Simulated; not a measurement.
# Interface layers in NbN/Be2C/NbN, part 2 of 6

What does a monolayer at the interface do to tunnelling in NbN/Be2C/NbN? Both electrodes are NbN rock salt(111); the barrier is Be2C fluorite(111) (whole trilayers). In the first transport cell, after relaxation, the nearest pair of electrode and barrier is Nb–Be at 2.69 Å, at a slant, at the lower face and Nb–Be at 2.69 Å, at a slant, at the upper one. Added layers are forced onto the same net, whatever their own spacing. All share a net of side 3.062 Å, which strains the lower electrode by -2.0 % and the barrier by +0.0 %, against typed lattice constants near PBE's. The first steps treat the bulk electrodes alone.

PBE DFT, plane waves, PAW files (the session's first sound run).

So far: Starting point; Layer spacing of the electrode.

**3. Relaxation, 17 atoms**

System of this step: NbN/Be2C/NbN. The cell holds 17 atoms: 4 N, 4 Nb, 6 Be and 3 C. Its edges and angles: a = 3.062 Å, b = 3.062 Å, c = 33.962 Å, α = 90.0°, β = 90.0°, γ = 120.0°. Vacuum lies along c.

Tunnelling depends exponentially on distance, so the interfaces are relaxed first. A short slab in vacuum serves: only the barrier and the layers next to it are taken over, and later cells can add or drop layers in the barrier's middle. The dipole correction removes the field that unlike faces would set up across the vacuum.

input.yaml reads:

```yaml
crystal:
  lattice:
    - [3.062, 0.0, 0.0]
    - [-1.531, 2.6517697864, 0.0]
    - [0.0, 0.0, 33.9621597508]
  atoms:
    - { symbol: "N", position: [0.0, 0.0, 0.2355562797] }
    - { symbol: Nb, position: [0.33333333, 0.66666667, 0.2736594387] }
    - { symbol: "N", position: [0.66666667, 0.33333333, 0.3117625978] }
    - { symbol: Nb, position: [0.0, 0.0, 0.3498657569] }
    - { symbol: Be, position: [0.33333333, 0.66666667, 0.407993316] }
    - { symbol: C, position: [0.66666667, 0.33333333, 0.4263946528] }
    - { symbol: Be, position: [0.0, 0.0, 0.4447959896] }
    - { symbol: Be, position: [0.66666667, 0.33333333, 0.4815986632] }
    - { symbol: C, position: [0.0, 0.0, 0.5] }
    - { symbol: Be, position: [0.33333333, 0.66666667, 0.5184013368] }
    - { symbol: Be, position: [0.0, 0.0, 0.5552040104] }
    - { symbol: C, position: [0.33333333, 0.66666667, 0.5736053472] }
    - { symbol: Be, position: [0.66666667, 0.33333333, 0.592006684] }
    - { symbol: Nb, position: [0.0, 0.0, 0.6501342431] }
    - { symbol: "N", position: [0.33333333, 0.66666667, 0.6882374022] }
    - { symbol: Nb, position: [0.66666667, 0.33333333, 0.7263405613] }
    - { symbol: "N", position: [0.0, 0.0, 0.7644437203] }
kpoints:
  mp_grid: { grid: [8, 8, 1] }
scf:
  occupations: { method: fermi_dirac, width: 0.1 }
  max_iter: 150
hamiltonian:
  xc: pbe
efield:
  axis: 3
  dipole_correction: true
relax:
  f_tol: 0.04
  max_steps: 60
output:
  forces: true
```

Launch:

```sh
$ dft run input.yaml --threads 4 --pin off --max-ram 10240MiB --backend cpu --events-out ev --progress --plain --runs-dir out
```

Numbers of over 12 decimals in the logs are rounded to 6 here.

Log:

```text
[...]
Crystal: 17 atoms, lattice volume = 275.763 Å³
Basis set: ecut = 420 eV, 5357 PW (Γ), exchange–correlation on 48×48×480 points (8 copies of the dense FFT grid, shifted against one another)
Bands: 65, of which v1, the nominal top of the filled ones, is band 48 counted from 1 (47 counted from 0)
Symmetry: 6 space group operations
k-points: 10 of 64 (time reversal used)
[...]
SCF iter   1: F=—  HF=-21058.329829 eV  |F-HF|=—  |Δ(HF+E_count)|=         —  Δρ=8.37e-3  dr2=1.30e0  ethr=1.77e-3  p=-0.000 e·Å  D=-1.84e-14 V/Å  ΔV_dip=0.00 eV  dr2_dipole=1.39e-7  V_vac-E_F(+/−)=7.55/7.55 eV  ⟨swp⟩=12.4  Hψ=4110  notcnv=0  defer=4
efield: sawtooth ramp at fractional position 0.9500 (placed from the atoms, in the widest stretch of the axis that holds none; the zero of the levels goes with the place), width 0.1000; the density the first Hamiltonian is built on has a dipole p = -0.000 e·Å; the dipole correction subtracts the counter field D = -1.84e-14 V/Å, which shifts the + side's vacuum level by +0.00 eV against the − side's; the planar-averaged density in the ramp window peaks in size at 7.9e-5 e/Å³
[...]
SCF iter   2: F=—  HF=-21058.317724 eV  |F-HF|=—  |Δ(HF+E_count)|=   1.21e-2  Δρ=7.22e-3  dr2=7.40e-1  ethr=1.35e-3  p=0.000 e·Å  D=2.98e-6 V/Å  ΔV_dip=-0.00 eV  dr2_dipole=7.06e-7  V_vac-E_F(+/−)=7.52/7.52 eV  ⟨swp⟩=3.0  Hψ=1055  notcnv=0  defer=27
[...]
SCF iter   6: F=-21058.252824 eV  HF=-21058.252826 eV  |F-HF|=1.87e-6  |Δ(HF+E_count)|=   3.66e-5  Δρ=4.81e-5  dr2=6.96e-6  ethr=4.17e-8  p=-0.000 e·Å  D=-4.46e-7 V/Å  ΔV_dip=0.00 eV  dr2_dipole=1.93e-10  V_vac-E_F(+/−)=7.49/7.49 eV  ⟨swp⟩=5.3  Hψ=2433  notcnv=0
SCF 1 converged in 6 iterations: F = -21058.252824 eV  dr2 = 6.96e-6
[...]
relax step   1: F+E_penalty+E_count = -21058.25282440 eV  Δ(F+E_penalty+E_count) = +0.000e0 eV  max|allowed force component| = 4.621e0 eV/Å  Δτ_max = 0.0000 Å  (6 SCF iters, dr2 threshold 4.00e-5 eV, accepted)
[...]
SCF iter   1: F=—  HF=-21060.342238 eV  |F-HF|=—  |Δ(HF+E_count)|=         —  Δρ=1.99e-2  dr2=1.18e0  ethr=1.25e-3  p=-0.000 e·Å  D=-4.46e-7 V/Å  ΔV_dip=0.00 eV  dr2_dipole=2.14e-10  V_vac-E_F(+/−)=7.44/7.44 eV  ⟨swp⟩=1.6  Hψ=2723  notcnv=0  defer=19
efield: sawtooth ramp at fractional position 0.9500 (handed on by an earlier solve), width 0.1000; the density the first Hamiltonian is built on has a dipole p = -0.000 e·Å; the dipole correction subtracts the counter field D = -4.46e-7 V/Å, which shifts the + side's vacuum level by +0.00 eV against the − side's; the planar-averaged density in the ramp window peaks in size at 1.2e-6 e/Å³
[...]
SCF iter   2: F=—  HF=-21060.298321 eV  |F-HF|=—  |Δ(HF+E_count)|=   4.39e-2  Δρ=1.86e-2  dr2=1.02e0  ethr=1.23e-3  p=-0.000 e·Å  D=-3.80e-6 V/Å  ΔV_dip=0.00 eV  dr2_dipole=1.35e-9  V_vac-E_F(+/−)=5.18/5.18 eV  ⟨swp⟩=4.2  Hψ=1528  notcnv=0  defer=20
[...]
SCF iter   6: F=-21060.012103 eV  HF=-21060.012103 eV  |F-HF|=7.87e-7  |Δ(HF+E_count)|=   1.11e-5  Δρ=3.68e-5  dr2=2.57e-6  ethr=4.99e-8  p=-0.000 e·Å  D=-5.35e-7 V/Å  ΔV_dip=0.00 eV  dr2_dipole=5.98e-11  V_vac-E_F(+/−)=6.22/6.22 eV  ⟨swp⟩=4.9  Hψ=2309  notcnv=0
SCF 2 converged in 6 iterations: F = -21060.012103 eV  dr2 = 2.57e-6
[...]
relax step   2: F+E_penalty+E_count = -21060.01210341 eV  Δ(F+E_penalty+E_count) = -1.759e0 eV  max|allowed force component| = 9.331e-1 eV/Å  Δτ_max = 0.1948 Å  (6 SCF iters, dr2 threshold 1.00e-4 eV, accepted)
[...]
SCF iter   5: F=-21060.073802 eV  HF=-21060.073803 eV  |F-HF|=7.56e-7  |Δ(HF+E_count)|=   8.59e-7  Δρ=6.46e-5  dr2=8.40e-6  ethr=5.67e-8  p=0.000 e·Å  D=1.76e-8 V/Å  ΔV_dip=-0.00 eV  dr2_dipole=2.73e-14  V_vac-E_F(+/−)=5.88/5.88 eV  ⟨swp⟩=4.0  Hψ=2984  notcnv=0
SCF 3 converged in 5 iterations: F = -21060.073802 eV  dr2 = 8.40e-6
[...]
relax step   3: F+E_penalty+E_count = -21060.07380246 eV  Δ(F+E_penalty+E_count) = -6.170e-2 eV  max|allowed force component| = 2.120e-1 eV/Å  Δτ_max = 0.0949 Å  (5 SCF iters, dr2 threshold 5.44e-5 eV, accepted)
[...]
relax step   4: F+E_penalty+E_count = -21060.07959120 eV  Δ(F+E_penalty+E_count) = -5.789e-3 eV  max|allowed force component| = 1.197e-1 eV/Å  Δτ_max = 0.0190 Å  (5 SCF iters, dr2 threshold 2.81e-6 eV, accepted)
SCF iter   1: F=—  HF=-21060.087652 eV  |F-HF|=—  |Δ(HF+E_count)|=         —  Δρ=2.24e-3  dr2=1.72e-2  ethr=2.64e-4  p=0.000 e·Å  D=1.92e-7 V/Å  ΔV_dip=-0.00 eV  dr2_dipole=1.19e-8  V_vac-E_F(+/−)=5.92/5.92 eV  ⟨swp⟩=3.3  Hψ=1356  notcnv=0  defer=20
[...]
SCF iter   6: F=-21060.082268 eV  HF=-21060.082268 eV  |F-HF|=1.87e-7  |Δ(HF+E_count)|=   3.52e-7  Δρ=6.63e-6  dr2=7.95e-8  ethr=1.04e-10  p=-0.000 e·Å  D=-3.17e-7 V/Å  ΔV_dip=0.00 eV  dr2_dipole=2.43e-13  V_vac-E_F(+/−)=5.93/5.93 eV  ⟨swp⟩=4.0  Hψ=3229  notcnv=0
SCF 5 converged in 6 iterations: F = -21060.082268 eV  dr2 = 7.95e-8
relax step   5: F+E_penalty+E_count = -21060.08226848 eV  Δ(F+E_penalty+E_count) = -2.677e-3 eV  max|allowed force component| = 2.504e-2 eV/Å  Δτ_max = 0.0205 Å  (6 SCF iters, accepted)
SCF converged after 6 iterations
Free energy (F): -21060.082268 eV
[...]
Internal energy: -21059.967557 eV  (E = F + TS)
E sigma→0 (E₀):  -21060.024913 eV
Entropy (-TS):   -0.114711 eV (-6.748 meV/atom)
Fermi energy:    5.559003 eV
Dipole field:    D = 0.000000 V/Å  (p = 0.000000 e·Å, saw-weighted, corrected)
Work function:   Φ+ = 5.9319 eV   Φ− = 5.9319 eV
Levels:          The Fermi level and band energies are counted from a zero that moves with the ramp; work functions are not
[...]
--- Forces (eV/Å), atoms counted from 1 ---
  atom   1  N      0.00000000    -0.00000000     0.02346177
  atom   2  Nb     0.00000000    -0.00000000     0.00348833
  atom   3  N      0.00000000     0.00000000    -0.01119005
  atom   4  Nb     0.00000000    -0.00000000    -0.01556254
  atom   5  Be    -0.00000000     0.00000000    -0.00462349
  atom   6  C      0.00000000     0.00000000     0.02503729
  atom   7  Be     0.00000000    -0.00000000    -0.00907231
  atom   8  Be     0.00000000     0.00000000     0.01457880
  atom   9  C      0.00000000     0.00000000     0.00000309
  atom  10  Be     0.00000000    -0.00000000    -0.01458079
  atom  11  Be     0.00000000     0.00000000     0.00906839
  atom  12  C      0.00000000    -0.00000000    -0.02503420
  atom  13  Be     0.00000000    -0.00000000     0.00461696
  atom  14  Nb     0.00000000     0.00000000     0.01552422
  atom  15  N      0.00000000    -0.00000000     0.01118031
  atom  16  Nb     0.00000000     0.00000000    -0.00344739
  atom  17  N      0.00000000     0.00000000    -0.02344714
  max |Σ_I F_I| component: 1.25e-6 eV/Å
--- Relaxed structure (5 steps of the walk, 5 accepted, 0 SCFs on fresh bases) ---
  F+E_penalty+E_count = -21060.08226848 eV   max|allowed force component| = 2.504e-2 eV/Å
  atoms:
    - { symbol: N, position: [3.0378543510286294e-18, 0, 0.242957] }
    - { symbol: Nb, position: [0.333333, 0.666667, 0.270801] }
    - { symbol: N, position: [0.666667, 0.333333, 0.311109] }
    - { symbol: Nb, position: [-4.756447158578846e-19, 0, 0.348707] }
    - { symbol: Be, position: [0.333333, 0.666667, 0.408355] }
    - { symbol: C, position: [0.666667, 0.333333, 0.425964] }
    - { symbol: Be, position: [-6.896612568743576e-19, 0, 0.443116] }
    - { symbol: Be, position: [0.666667, 0.333333, 0.482024] }
    - { symbol: C, position: [0, 0, 0.500000] }
    - { symbol: Be, position: [0.333333, 0.666667, 0.517976] }
    - { symbol: Be, position: [6.896917015721156e-19, 0, 0.556884] }
    - { symbol: C, position: [0.333333, 0.666667, 0.574036] }
    - { symbol: Be, position: [0.666667, 0.333333, 0.591645] }
    - { symbol: Nb, position: [4.756533056198568e-19, 0, 0.651293] }
    - { symbol: N, position: [0.333333, 0.666667, 0.688891] }
    - { symbol: Nb, position: [0.666667, 0.333333, 0.729198] }
    - { symbol: N, position: [-3.0379132452551075e-18, 0, 0.757043] }
```

Wall time 18 s (4 threads of Arm Neoverse V1, shared host); peak memory 0.81 GiB.

Step by step:

| step | energy less that of the first step (eV) | largest force component (eV/Å) |
| --- | --- | --- |
| 1 | 0.0000 | 4.6212 |
| 2 | -1.7593 | 0.9331 |
| 3 | -1.8210 | 0.2120 |
| 4 | -1.8268 | 0.1197 |
| 5 | -1.8294 | 0.0250 |

The run keeps the 6 symmetry operations that it works with, so distortions that break them were not tested.

The atoms that moved most (Å):

| atom | dx | dy | dz | length |
| --- | --- | --- | --- | --- |
| N17 | 0.000 | 0.000 | -0.251 | 0.251 |
| N1 | 0.000 | 0.000 | 0.251 | 0.251 |
| Nb2 | 0.000 | 0.000 | -0.097 | 0.097 |
| Nb16 | 0.000 | 0.000 | 0.097 | 0.097 |
| Be11 | 0.000 | 0.000 | 0.057 | 0.057 |
| Be7 | 0.000 | 0.000 | -0.057 | 0.057 |
| Nb14 | 0.000 | 0.000 | 0.039 | 0.039 |
| Nb4 | 0.000 | 0.000 | -0.039 | 0.039 |

The relaxed structure:

```cif
data_structure
_symmetry_space_group_name_H-M 'P 1'
_symmetry_Int_Tables_number 1
_cell_length_a 3.0620
_cell_length_b 3.0620
_cell_length_c 33.9622
_cell_angle_alpha 90.000
_cell_angle_beta 90.000
_cell_angle_gamma 120.000
_cell_volume 275.76
loop_
_atom_site_label
_atom_site_type_symbol
_atom_site_fract_x
_atom_site_fract_y
_atom_site_fract_z
_atom_site_occupancy
N1 N 0.00000 0.00000 0.24296 1
Nb2 Nb 0.33333 0.66667 0.27080 1
N3 N 0.66667 0.33333 0.31111 1
Nb4 Nb 0.00000 0.00000 0.34871 1
Be5 Be 0.33333 0.66667 0.40835 1
C6 C 0.66667 0.33333 0.42596 1
Be7 Be 0.00000 0.00000 0.44312 1
Be8 Be 0.66667 0.33333 0.48202 1
C9 C 0.00000 0.00000 0.50000 1
Be10 Be 0.33333 0.66667 0.51798 1
Be11 Be 0.00000 0.00000 0.55688 1
C12 C 0.33333 0.66667 0.57404 1
Be13 Be 0.66667 0.33333 0.59165 1
Nb14 Nb 0.00000 0.00000 0.65129 1
N15 N 0.33333 0.66667 0.68889 1
Nb16 Nb 0.66667 0.33333 0.72920 1
N17 N 0.00000 0.00000 0.75704 1
```

Numbers from this step:

```
free energy               : -21060.0823 eV
Fermi energy              : 5.559 eV
work function, upper face : 5.932 eV
work function, lower face : 5.932 eV
dipole moment             : 3.78e-7 e·Å
dipole field              : 2.48e-7 V/Å
```

The largest force component on a free atom ends at 0.025 eV/Å. The work functions of the outer faces are 5.93 and 5.93 eV.

(Part 2 of 6 ends here.)

[Logs are printed without paths, hosts, clocks, repeated set-up lines and the standing remarks that a program may print on its own settings, such as how far it seeks lower states.]

[Hosts, paths, dates, database ids (printed as entryN), source tags and the programs' standing remarks are cut or masked in the printed files.]
